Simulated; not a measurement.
# I(V) of Hf(0001) / 6.0 Å vacuum / Zr(0001)

Wanted: I(V), the biased transmission and the potential profile of Hf(0001) / 6.0 Å vacuum / Zr(0001).

Program: an electronic-structure code. Level of theory: plane-wave DFT, PBEsol, PAW files; density and current solved under bias between two reservoirs (Landauer), atoms on ideal sites; PAW set soft_1. Results are calculated unless marked as measured.

## Step 1: The structure

The cell holds 20 atoms: 10 Hf and 10 Zr. Its edges and angles: a = 3.197 Å, b = 3.197 Å, c = 66.436 Å, α = 90.0°, β = 90.0°, γ = 120.0°. It derives from Hf and Zr. Regions: left lead, 10 atoms (10 Hf); right lead, 10 atoms (10 Zr). Vacuum lies along c.

## Step 2: Current against voltage

The density is solved on a 7×7 mesh with one point along the slab's normal, since vacuum closes the cell; the transmission takes a finer 16×16 mesh, because tunnelling weighs small parts of the zone. The current is taken at 300 K, and the energy step of 0.036 eV resolves that Fermi function; the density is filled with the wider smearing of 0.1 eV, which the coarser mesh needs. The outer part of each lead acts as a reservoir. Both signs of the bias are run because the two electrodes differ.

input.yaml reads:

```yaml
crystal:
  lattice:
    - [3.1967, 0.0, 0.0]
    - [-1.59835, 2.7684234083, 0.0]
    - [0.0, 0.0, 66.4359524169]
  atoms:
    - { symbol: Hf, position: [0.3333333333, 0.6666666667, 0.1053646368] }
    - { symbol: Hf, position: [0.6666666667, 0.3333333333, 0.1434298697] }
    - { symbol: Hf, position: [0.3333333333, 0.6666666667, 0.1814951026] }
    - { symbol: Hf, position: [0.6666666667, 0.3333333333, 0.2195603355] }
    - { symbol: Hf, position: [0.3333333333, 0.6666666667, 0.2576255683] }
    - { symbol: Hf, position: [0.6666666667, 0.3333333333, 0.2956908012] }
    - { symbol: Hf, position: [0.3333333333, 0.6666666667, 0.3337560341] }
    - { symbol: Hf, position: [0.6666666667, 0.3333333333, 0.371821267] }
    - { symbol: Hf, position: [0.3333333333, 0.6666666667, 0.4098864998] }
    - { symbol: Hf, position: [0.6666666667, 0.3333333333, 0.4479517327] }
    - { symbol: Zr, position: [0.6666666667, 0.3333333333, 0.5382642786] }
    - { symbol: Zr, position: [0.3333333333, 0.6666666667, 0.5778610658] }
    - { symbol: Zr, position: [0.6666666667, 0.3333333333, 0.6174578529] }
    - { symbol: Zr, position: [0.3333333333, 0.6666666667, 0.6570546401] }
    - { symbol: Zr, position: [0.6666666667, 0.3333333333, 0.6966514273] }
    - { symbol: Zr, position: [0.3333333333, 0.6666666667, 0.7362482145] }
    - { symbol: Zr, position: [0.6666666667, 0.3333333333, 0.7758450016] }
    - { symbol: Zr, position: [0.3333333333, 0.6666666667, 0.8154417888] }
    - { symbol: Zr, position: [0.6666666667, 0.3333333333, 0.855038576] }
    - { symbol: Zr, position: [0.3333333333, 0.6666666667, 0.8946353632] }
kpoints:
  mp_grid: { grid: [7, 7, 1] }
hamiltonian:
  xc: pbesol
  pseudopotentials: { kind: paw, paw: { folder: soft_1 }, xc_functional: pbe }
scf:
  occupations: { method: fermi_dirac, width: 0.1 }
  max_iter: 80
output:
  current_voltage:
    leads: [[4, 6], [14, 16]]
    bias: [0.5, -0.5, 1.0, -1.0]
    kmesh: [16, 16]
    de: 0.036
    electrode_ends: [9, 10]
  write_potential: true
  write_density: true
  volumetric_format: npy
  elf: true
```

The run is started by

```bash
dft run input.yaml --threads 4 --pin off --max-ram 15360MiB --backend cpu --events-out ev --progress --plain --runs-dir out
```

Numbers of over 12 decimals in the logs are rounded to 6 here.

What it wrote:

```text
Engine: dft, aarch64-unknown-linux-gnu
Pseudopotentials: kind: paw
Pseudopotential: Hf, paw, valence charge 26, recommended cutoff 420 eV (normal), soft_1/Hf.paw
Pseudopotential: Zr, paw, valence charge 12, recommended cutoff 420 eV (normal), soft_1/Zr.paw
Functional definition: PBEsol
  exchange = pbesol_x
  correlation = pbesol_c
Crystal: 20 atoms, lattice volume = 587.946 Å³
Basis set: ecut = 420 eV, 11659 PW (Γ)
Bands: 228, of which v1, the nominal top of the filled ones, is band 190 counted from 1 (189 counted from 0)
Symmetry: 6 space group operations
Space group: P3m1 (ITA 156), of the structure as read, at distance tolerance 8.4e-5 Å
k-points: 8 of 49 (time reversal used)
Non-local potential: Hf, projectors of the file, l = 0: 3, l = 1: 2, l = 2: 2, l = 3: 3
Non-local potential: Zr, projectors of the file, l = 0: 3, l = 1: 2, l = 2: 2, l = 3: 1
PAW form: soft (Blöchl's): semilocal exchange-correlation on the pseudo side does not see the compensation charge
PAW frozen core: Hf, regenerated for the run's functional, and the local potential with it (the file was generated under x = pbe(κ = 0.804, μ = 0.219515), c = pbe(β = 0.066725))
PAW frozen core: Zr, regenerated for the run's functional, and the local potential with it (the file was generated under x = pbe(κ = 0.804, μ = 0.219515), c = pbe(β = 0.066725))
PAW one-centre angular grid: Hf, 590 points (default); XC on 64 Gauss nodes
PAW one-centre angular grid: Zr, 590 points (default); XC on 64 Gauss nodes
Initial wavefunctions: pseudopotential atomic-orbital guess
Functional: x = pbesol(κ = 0.804, μ = 0.123457), c = pbesol(β = 0.046)
SCF iter   1: F=—  HF=-197279.536681 eV  |F-HF|=—  |Δ(HF+E_count)|=         —  Δρ=4.03e-2  dr2=1.75e3  ethr=3.10e-3  ⟨swp⟩=6.6  Hψ=5985  notcnv=0  defer=4
preconditioner: auto → LDOS  [metal: Δε(μ)=0.005 eV  Ē_g=16.117 eV  σ=0.100 eV  W_gap=0.01  n_scr=190 (ndim 8)  ℏωp=28.2 eV  f_vac=0.192  D(μ)=22.96/eV (n_scr^D=230)  β→1.0]
SCF iter   2: F=—  HF=-197284.174174 eV  |F-HF|=—  |Δ(HF+E_count)|=    4.64e0  Δρ=4.84e-2  dr2=1.14e3  ethr=3.10e-3  ⟨swp⟩=9.9  Hψ=8728  notcnv=0  defer=10
SCF iter   3: F=—  HF=-197271.367951 eV  |F-HF|=—  |Δ(HF+E_count)|=    1.28e1  Δρ=1.58e-2  dr2=8.55e1  ethr=3.10e-3  ⟨swp⟩=6.0  Hψ=4791  notcnv=0  defer=3
SCF iter   4: F=—  HF=-197270.720274 eV  |F-HF|=—  |Δ(HF+E_count)|=   6.48e-1  Δρ=9.49e-3  dr2=1.42e1  ethr=3.10e-3  ⟨swp⟩=4.0  Hψ=2889  notcnv=0  defer=4
SCF iter   5: F=—  HF=-197270.504870 eV  |F-HF|=—  |Δ(HF+E_count)|=   2.15e-1  Δρ=3.47e-3  dr2=3.36e0  ethr=3.10e-3  ⟨swp⟩=2.1  Hψ=2049  notcnv=0  defer=4
SCF iter   6: F=—  HF=-197270.466031 eV  |F-HF|=—  |Δ(HF+E_count)|=   3.88e-2  Δρ=1.86e-3  dr2=1.14e-1  ethr=8.83e-4  ⟨swp⟩=2.5  Hψ=1968  notcnv=0  defer=4
SCF iter   7: F=—  HF=-197270.453535 eV  |F-HF|=—  |Δ(HF+E_count)|=   1.25e-2  Δρ=1.11e-3  dr2=1.80e-1  ethr=3.00e-5  ⟨swp⟩=2.4  Hψ=3795  notcnv=0  defer=4
SCF iter   8: F=—  HF=-197270.450955 eV  |F-HF|=—  |Δ(HF+E_count)|=   2.58e-3  Δρ=3.18e-4  dr2=5.99e-3  ethr=3.00e-5  ⟨swp⟩=2.4  Hψ=2921  notcnv=0  defer=4
SCF iter   9: F=—  HF=-197270.451227 eV  |F-HF|=—  |Δ(HF+E_count)|=   2.72e-4  Δρ=1.58e-4  dr2=1.71e-3  ethr=1.58e-6  ⟨swp⟩=2.2  Hψ=2829  notcnv=0  defer=4
SCF iter  10: F=—  HF=-197270.451399 eV  |F-HF|=—  |Δ(HF+E_count)|=   1.72e-4  Δρ=9.14e-5  dr2=9.87e-4  ethr=4.49e-7  ⟨swp⟩=2.4  Hψ=2872  notcnv=0  defer=4
SCF iter  11: F=—  HF=-197270.451420 eV  |F-HF|=—  |Δ(HF+E_count)|=   2.09e-5  Δρ=3.05e-5  dr2=4.23e-5  ethr=2.60e-7  ⟨swp⟩=2.1  Hψ=2499  notcnv=0  defer=4
SCF iter  12: F=—  HF=-197270.450991 eV  |F-HF|=—  |Δ(HF+E_count)|=   4.29e-4  Δρ=1.25e-5  dr2=2.08e-6  ethr=1.11e-8  ⟨swp⟩=3.9  Hψ=3999  notcnv=0  defer=4
SCF iter  13: F=—  HF=-197270.450992 eV  |F-HF|=—  |Δ(HF+E_count)|=   1.43e-6  Δρ=5.59e-6  dr2=7.64e-7  ethr=5.48e-10  ⟨swp⟩=7.2  Hψ=5604  notcnv=0  defer=4
SCF iter  14: F=—  HF=-197270.450992 eV  |F-HF|=—  |Δ(HF+E_count)|=   2.72e-7  Δρ=2.38e-6  dr2=1.64e-7  ethr=2.01e-10  ⟨swp⟩=3.9  Hψ=3840  notcnv=0  defer=4
SCF iter  15: F=-197270.450992 eV  HF=-197270.450992 eV  |F-HF|=5.13e-8  |Δ(HF+E_count)|=  5.82e-10  Δρ=7.87e-7  dr2=5.74e-8  ethr=2.63e-11  ⟨swp⟩=31.6  Hψ=12549  notcnv=0
SCF 1 converged in 15 iterations: F = -197270.450992 eV  dr2 = 5.74e-8
  greatest PAW one-centre occupation: 0.998 electrons in one spin orbital (limit 2), on the Hf atom at site 0 (counted from 0), in its partial waves of l = 0
bias +0 V, iteration  1: dr2 2.18e-1 eV, mean Fermi level 11.4162 eV
bias +0 V, iteration  2: dr2 4.68e-3 eV, mean Fermi level 11.4163 eV
bias +0 V, iteration  3: dr2 3.93e-3 eV, mean Fermi level 11.4174 eV
bias +0 V, iteration  4: dr2 2.16e-4 eV, mean Fermi level 11.4180 eV
bias +0 V, iteration  5: dr2 4.30e-5 eV, mean Fermi level 11.4181 eV
bias +0 V, iteration  6: dr2 1.80e-6 eV, mean Fermi level 11.4182 eV
bias +0 V, iteration  7: dr2 2.54e-7 eV, mean Fermi level 11.4183 eV
bias +0 V, iteration  8: dr2 5.16e-8 eV, mean Fermi level 11.4183 eV
bias +0.5 V, iteration  1: dr2 5.25e2 eV, mean Fermi level 11.4121 eV
bias +0.5 V, iteration  2: dr2 5.23e1 eV, mean Fermi level 11.4351 eV
bias +0.5 V, iteration  3: dr2 9.02e0 eV, mean Fermi level 11.4305 eV
bias +0.5 V, iteration  4: dr2 2.68e-1 eV, mean Fermi level 11.4278 eV
bias +0.5 V, iteration  5: dr2 6.15e-3 eV, mean Fermi level 11.4280 eV
bias +0.5 V, iteration  6: dr2 7.69e-4 eV, mean Fermi level 11.4281 eV
bias +0.5 V, iteration  7: dr2 1.58e-4 eV, mean Fermi level 11.4280 eV
bias +0.5 V, iteration  8: dr2 6.62e-5 eV, mean Fermi level 11.4280 eV
bias +0.5 V, iteration  9: dr2 5.25e-6 eV, mean Fermi level 11.4280 eV
bias +0.5 V, iteration 10: dr2 4.59e-7 eV, mean Fermi level 11.4280 eV
bias +0.5 V, iteration 11: dr2 4.30e-8 eV, mean Fermi level 11.4280 eV
bias -0.5 V, iteration  1: dr2 2.06e-1 eV, mean Fermi level 11.4090 eV
bias -0.5 V, iteration  2: dr2 1.06e-2 eV, mean Fermi level 11.4120 eV
bias -0.5 V, iteration  3: dr2 9.97e-4 eV, mean Fermi level 11.4143 eV
bias -0.5 V, iteration  4: dr2 5.74e-4 eV, mean Fermi level 11.4148 eV
bias -0.5 V, iteration  5: dr2 5.93e-5 eV, mean Fermi level 11.4152 eV
bias -0.5 V, iteration  6: dr2 1.41e-5 eV, mean Fermi level 11.4153 eV
bias -0.5 V, iteration  7: dr2 2.41e-6 eV, mean Fermi level 11.4154 eV
bias -0.5 V, iteration  8: dr2 4.94e-7 eV, mean Fermi level 11.4154 eV
bias -0.5 V, iteration  9: dr2 4.01e-8 eV, mean Fermi level 11.4154 eV
bias +1 V, iteration  1: dr2 2.73e-1 eV, mean Fermi level 11.4248 eV
bias +1 V, iteration  2: dr2 4.00e-2 eV, mean Fermi level 11.4325 eV
bias +1 V, iteration  3: dr2 3.09e-2 eV, mean Fermi level 11.4363 eV
bias +1 V, iteration  4: dr2 8.20e-3 eV, mean Fermi level 11.4386 eV
bias +1 V, iteration  5: dr2 5.13e-4 eV, mean Fermi level 11.4395 eV
bias +1 V, iteration  6: dr2 1.39e-4 eV, mean Fermi level 11.4395 eV
bias +1 V, iteration  7: dr2 1.80e-5 eV, mean Fermi level 11.4396 eV
bias +1 V, iteration  8: dr2 8.02e-6 eV, mean Fermi level 11.4396 eV
bias +1 V, iteration  9: dr2 8.17e-7 eV, mean Fermi level 11.4396 eV
bias +1 V, iteration 10: dr2 2.15e-7 eV, mean Fermi level 11.4396 eV
bias +1 V, iteration 11: dr2 1.13e-8 eV, mean Fermi level 11.4396 eV
bias -1 V, iteration  1: dr2 2.21e0 eV, mean Fermi level 11.4027 eV
bias -1 V, iteration  2: dr2 4.49e-2 eV, mean Fermi level 11.4102 eV
bias -1 V, iteration  3: dr2 3.15e-2 eV, mean Fermi level 11.4161 eV
bias -1 V, iteration  4: dr2 4.55e-2 eV, mean Fermi level 11.4171 eV
bias -1 V, iteration  5: dr2 1.08e-2 eV, mean Fermi level 11.4182 eV
bias -1 V, iteration  6: dr2 1.21e-3 eV, mean Fermi level 11.4188 eV
bias -1 V, iteration  7: dr2 9.93e-5 eV, mean Fermi level 11.4192 eV
bias -1 V, iteration  8: dr2 7.12e-6 eV, mean Fermi level 11.4193 eV
bias -1 V, iteration  9: dr2 7.21e-7 eV, mean Fermi level 11.4193 eV
bias -1 V, iteration 10: dr2 3.33e-7 eV, mean Fermi level 11.4192 eV
bias -1 V, iteration 11: dr2 2.55e-8 eV, mean Fermi level 11.4192 eV
transmission: 117 of 1170 steps passed
transmission: 234 of 1170 steps passed
[...]
transmission: 1170 of 1170 steps passed
WARN: The input density's exchange-correlation potential varies sharply where the density is thin. Do not read a vacuum level from v_tot or v_xc, or from such a field of the output density. On a cell that repeats whose density bears no net charge and no dipole along the vacuum's axis use v_es (v_loc + v_h of the components); under efield.dipole_correction with no amplitude use v_es + v_field, which holds any external [...]
SCF converged after 15 iterations
Free energy (F): -197270.450992 eV
Harris-Foulkes:  -197270.450992 eV  (|F-HF|=5.13e-8)
Internal energy: -197269.613170 eV  (E = F + TS)
E sigma→0 (E₀):  -197270.032081 eV
Entropy (-TS):   -0.837822 eV (-41.891 meV/atom)
Fermi energy:    11.422695 eV
--- Per-component energies (eV) ---
  E_band       = -3109.900329
  E_kinetic    = 7234.058531
  E_local      = -1296027.242395  (includes V_loc(G=0)·N_el)
  E_nonlocal   = 1413.992899
  E_hartree    = 645088.561060
  E_xc         = -4169.348762
  E_vxc        = -4352.081190  (∫ρ·V_xc dr)
  E_paw        = -104850.120730  (= ΣΔE_a)
  E_vpaw       = -1555.982853  (= ΣTr[D̂ρ^β])
  E_aug_tail   = 0.000672  (compensation charges beyond the density's cutoff)
  E_ewald      = 554026.317782
  E_core_change = 14.167771  (= ΣΔE_core)
  E_smearing   = -0.837822  (= −TS)
  E_closure    = -0.000000  (closes the sum)
  Σ components = -197270.450992   (vs F -197270.450992, Δ=0.00e0)
--- Band table (eV; the first three rows and the last of 8) ---
  k-point 0: bands = [... 186 lower, 12.1368, 12.2397, 12.2397, 12.2463, 12.2463, 12.2500, 12.3061, 12.3061, ... 34 higher]
  k-point 1: bands = [... 186 lower, 11.6119, 11.6456, 11.6719, 11.7077, 11.7667, 11.8382, 11.8699, 11.9275, ... 34 higher]
  k-point 2: bands = [... 186 lower, 11.0031, 11.0116, 11.2800, 11.3240, 11.3941, 11.4351, 11.6683, 11.7261, ... 34 higher]
  k-point 7: bands = [... 186 lower, 10.7955, 10.8019, 11.0960, 11.1561, 11.1984, 11.2645, 11.2816, 11.3396, ... 34 higher]
--- Current–voltage curve ---
  leads      : [4, 6] from 7.00 to 29.76 and [14, 16] from 35.76 to 59.44 Å, reservoirs outside 21.48 and 44.37
  electrodes : end at 29.76 and 35.76 Å
  density    : 320 bands, filled at a thermal energy of 1.000e-1 eV; current at 300 K
  bias (V)   current (A)   every other point   every other energy   edges, levels   drop (V)   electrons moved   misfit (meV)   iterations
        +0      0.0000e0            0.0000e0             0.0000e0        0.0000e0     +0.000            0.00e0           73.1   8
      +0.5     2.6155e-6           2.2128e-6            2.6096e-6       2.0273e-7     +0.438           2.44e-3           56.8   11
      -0.5    -1.0094e-6          -1.0869e-6           -1.0163e-6       5.5125e-9     -0.449          -4.17e-3           95.9   9
        +1     5.6057e-6           5.4487e-6            5.6004e-6       1.4622e-8     +0.901           9.75e-3           70.1   11
        -1    -3.7133e-6          -3.4244e-6           -3.7147e-6       6.2244e-9     -0.918          -1.28e-2          107.2   11
  At 0 V the conductance is 6.6348e-6 S, 7.4972e13 S/m².
```

Elapsed: 29 min, on 4 threads of Arm Neoverse V1, shared host; peak memory 4.5 GiB.

This step gave:

```yaml
free_energy: -197270.4510 eV
energy_at_zero_smearing: -197270.0321 eV
fermi_energy: 11.42 eV
conductance_at_0_v: 7.50e13 S/m²
conductance_at_0_v_per_cell: 0.08563 G₀
current_at_0p5_v: 2.62e-6 A
voltage_drop_at_0p5_v: 0.4380 V
current_at_minus_0p5_v: -1.01e-6 A
voltage_drop_at_minus_0p5_v: -0.4492 V
current_at_1_v: 5.61e-6 A
voltage_drop_at_1_v: 0.9008 V
current_at_minus_1_v: -3.71e-6 A
voltage_drop_at_minus_1_v: -0.9175 V
cell_area: 8.850 Å²
i_v_at_the_lowest_positive_bias_per_cell: 0.06751 G₀
```

Cell area 8.850 Å². Current through one cell, I against bias:

```tsv
bias (V)	current through one cell, I (μA)
-1.000	-3.71
-0.500	-1.01
0.000	0
0.500	2.62
1.000	5.61
```

Curves for up to five of the biases; the window between the two Fermi levels is ±V/2. Table of transmission per spin, zone mean by energy, zero at the mean Fermi level; read off at these points:

```tsv
energy (eV)	0 V	0.5 V	-0.5 V	1 V	-1 V
-0.792	-	-	-	0.00234	9.1e-5
-0.720	-	-	-	2.7e-4	8.2e-5
-0.648	-	-	-	2.5e-4	2.4e-4
-0.540	-	0.0466	0.0401	0.00165	0.00392
-0.468	-	0.0707	0.0492	0.00284	0.00510
-0.396	-	0.0614	0.0393	0.0288	0.00296
-0.324	-	0.0387	0.0312	0.0399	0.00213
-0.252	0.111	0.0457	0.0358	0.0903	0.00448
-0.144	0.0734	0.0477	0.0377	0.112	0.0205
-0.072	0.0793	0.0626	0.0247	0.104	0.0629
0.000	0.0822	0.0709	0.0139	0.0774	0.0747
0.072	0.102	0.0728	0.0196	0.0895	0.0671
0.144	0.0506	0.112	0.0274	0.0869	0.0796
0.252	0.0628	0.0836	0.0289	0.0779	0.0630
0.324	-	0.0610	0.0649	0.0817	0.0687
0.396	-	0.0466	0.0691	0.0791	0.0884
0.468	-	0.0516	0.133	0.0679	0.0727
0.540	-	0.0529	0.112	0.0561	0.0800
0.648	-	-	-	0.0394	0.0932
0.720	-	-	-	0.0228	0.117
0.792	-	-	-	0.0218	0.0841
```

The open channels of the leads at 0 V, zone mean by energy, zero at the Fermi level:

```tsv
energy (eV)	channels left	channels right
-0.288	0.539	0.480
-0.252	0.539	0.527
-0.216	0.586	0.387
-0.180	0.492	0.598
-0.144	0.562	0.527
-0.108	0.656	0.574
-0.072	0.656	0.582
-0.036	0.656	0.664
0.000	0.664	0.641
0.036	0.688	0.734
0.072	0.711	0.898
0.108	0.734	0.805
0.144	0.781	1.04
0.180	0.707	1.16
0.216	0.828	1.20
0.252	0.992	1.37
0.288	1.09	1.37
```

Hartree potential energy less that at 0 V, planar mean against z:

```tsv
z (Å)	0.5 V (eV)	-0.5 V (eV)	1 V (eV)	-1 V (eV)
2.5	0.144	-0.144	0.291	-0.275
5.0	0.260	-0.256	0.522	-0.502
7.5	0.260	-0.253	0.523	-0.500
10.0	0.259	-0.254	0.521	-0.500
12.5	0.259	-0.252	0.519	-0.498
15.0	0.256	-0.249	0.514	-0.491
17.5	0.252	-0.243	0.503	-0.477
20.0	0.240	-0.228	0.481	-0.455
22.5	0.229	-0.223	0.471	-0.453
25.0	0.226	-0.222	0.466	-0.433
27.5	0.194	-0.194	0.401	-0.403
30.0	0.228	-0.219	0.505	-0.438
32.5	-0.0785	-0.104	-0.225	-0.331
35.0	-0.212	0.242	-0.421	0.484
37.5	-0.195	0.210	-0.417	0.427
40.0	-0.219	0.218	-0.447	0.446
42.5	-0.210	0.216	-0.443	0.448
45.0	-0.218	0.228	-0.447	0.470
47.5	-0.226	0.236	-0.453	0.482
50.0	-0.233	0.241	-0.468	0.490
52.5	-0.238	0.246	-0.475	0.498
55.0	-0.240	0.247	-0.478	0.501
57.5	-0.240	0.247	-0.478	0.501
60.0	-0.241	0.249	-0.481	0.504
62.5	-0.204	0.207	-0.403	0.421
65.0	-0.0715	0.0725	-0.139	0.155
```

Electrostatic potential energy in the ca plane at fractional y = 0.333, with atoms of Hf and Zr within 0.2 Å of it. With pseudopotentials it is smooth inside the atoms' cores, unlike the true potential.

Ten even steps from '0' (-35 eV) to '9' (16 eV), each cell a mean:
```
35789888898753357899999999986323689988889985
32589999998622325899999999973000178999999861
52479999998524424799999999872000068999999850
22589999998632225899999999973000278999999861
45788887889864457899999999987434689987789986
88898766789988888999999999998888899876678998
89998755689998899999999999999888999865578999
78898766789987788999999999998877899876678998
```
Columns run along c (16.0 Å, from fractional 0.37 to 0.61 of the cell; values clipped at the 3rd and 97th percentile), rows up along a (3.2 Å). Atoms in or near the plane, at fractional coordinates: Hf at (0.45, 0.67), Zr at (0.54, 0.67).

[end of part 1 of 2]

[Logs are printed without paths, hosts, clocks, repeated set-up lines and the standing remarks that a program may print on its own settings, such as how far it seeks lower states.]

[Hosts, paths, dates, database ids (printed as entryN), source tags and the programs' standing remarks are cut or masked in the printed files.]
